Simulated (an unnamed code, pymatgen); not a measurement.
## An unknown phase: cell and symmetry from its lines

A single-phase powder gives the lines below with Cu Kα1 X-rays, λ = 1.54056 Å. It contains Sn, Al and B. Its calculated density is 5.12 g/cm³.

The pattern is calculated, not measured: kinematic powder X-ray diffraction, neutral independent atoms without anomalous dispersion, Lorentz-polarisation factor of an unpolarised beam without monochromator (pymatgen; isotropic B of 0.63 Å² (Sn), 1.1 Å² (Al) and 1.23 Å² (B)). The library's third form-factor coefficient of Sn was corrected from 2.118 to 2.78. Listed are the 25 strongest lines between 0° and 45°, the first 20.

| 2θ (°) | d (Å) | I |
| --- | --- | --- |
| 13.452 | 6.5769 | 27.6 |
| 15.825 | 5.5954 | 16.2 |
| 20.776 | 4.2718 | 11.9 |
| 20.876 | 4.2517 | 11.6 |
| 23.673 | 3.7552 | 7.8 |
| 27.093 | 3.2884 | 90.7 |
| 27.325 | 3.2611 | 10.9 |
| 28.604 | 3.1181 | 42.9 |
| 31.463 | 2.8410 | 3.8 |
| 31.598 | 2.8292 | 3.0 |
| 31.699 | 2.8204 | 100.0 |
| 31.766 | 2.8146 | 97.4 |
| 31.963 | 2.7977 | 33.7 |
| 34.758 | 2.5789 | 27.2 |
| 34.881 | 2.5700 | 28.2 |
| 36.282 | 2.4739 | 5.3 |
| 39.751 | 2.2657 | 16.0 |
| 39.862 | 2.2596 | 12.9 |
| 40.161 | 2.2435 | 5.8 |
| 41.141 | 2.1923 | 1.8 |

**Task.** Index the lines, give the cell and say what the absences tell of the space group.

A cell with monoclinic axes accounts for every line: 1/d² = h²a*² + k²b*² + l²c*² + 2hl a*c* cos β*. Least squares over the listed lines gives a*² = 0.031941, b*² = 0.070913, c*² = 0.023119 and 2a*c* cos β* = 0.000260 Å⁻².

```
2θ (°)  1/d² obs     hkl  1/d² calc
13.452   0.02312     001    0.02312
15.825   0.03194     100    0.03194
20.776   0.05480  1 0 -1    0.05480
20.876   0.05532     101    0.05532
23.673   0.07091     010    0.07091
27.093   0.09247     002    0.09247
27.325   0.09403     011    0.09403
28.604   0.10285     110    0.10285
31.463   0.12390  1 0 -2    0.12390
31.598   0.12493     102    0.12493
31.699   0.12571  1 1 -1    0.12571
31.766   0.12623     111    0.12623
31.963   0.12776     200    0.12776
34.758   0.15037  2 0 -1    0.15036
34.881   0.15140     201    0.15140
36.282   0.16339     012    0.16339
39.751   0.19481  1 1 -2    0.19481
39.862   0.19585     112    0.19585
40.161   0.19868     210    0.19868
41.141   0.20807     003    0.20807
```

Cell: a = 5.5954 Å, b = 3.7552 Å, c = 6.5770 Å, β = 90.27°; volume 138.2 Å³. Other choices of a and c in the same plane describe the same lattice.

In the true structure no condition holds for general hkl: the lattice is primitive. The space group sets no further condition on zones or rows. Absences alone leave P2, Pm and P2/m; intensities must choose among them.

The cell's mass is ρV/1.6605 = 426 u, which 1 × AlSn3B4 (426.36 u each) matches.

The pattern was computed from this structure, AlSn3B4, Pm (no. 6):

| site | atom | x | y | z |
| --- | --- | --- | --- | --- |
| 1a | Sn | 0.1792 | 0 | 0.9814 |
| 1a | Sn | 0.8123 | 0 | 0.4759 |
| 1b | Sn | 0.3238 | 1/2 | 0.4795 |
| 1b | Al | 0.6879 | 1/2 | 0.9755 |
| 1b | B | 0.6927 | 1/2 | 0.6541 |
| 1a | B | 0.1829 | 0 | 0.6399 |
| 1a | B | 0.7906 | 0 | 0.1342 |
| 1b | B | 0.3389 | 1/2 | 0.1392 |

A made-up structure: cell and coordinates come from a r2SCAN relaxation of a made-up starting structure.

Measured cost of the runs behind these results (AlSn3B4), all on 4 threads of Arm Neoverse V2, shared host:

| program | run | level | atoms | k-mesh | cutoff | wall time |
| --- | --- | --- | --- | --- | --- | --- |
| pymatgen | X-ray powder pattern | – | – | – | – | 1.5 s |
| unnamed code | cell relaxation | r2SCAN | 8 | 5×8×5 | 500 eV | 3.9 min |

[Logs are printed without paths, hosts, clocks, repeated set-up lines and the standing remarks that a program may print on its own settings, such as how far it seeks lower states.]

[A formula made up here can match a known compound.]
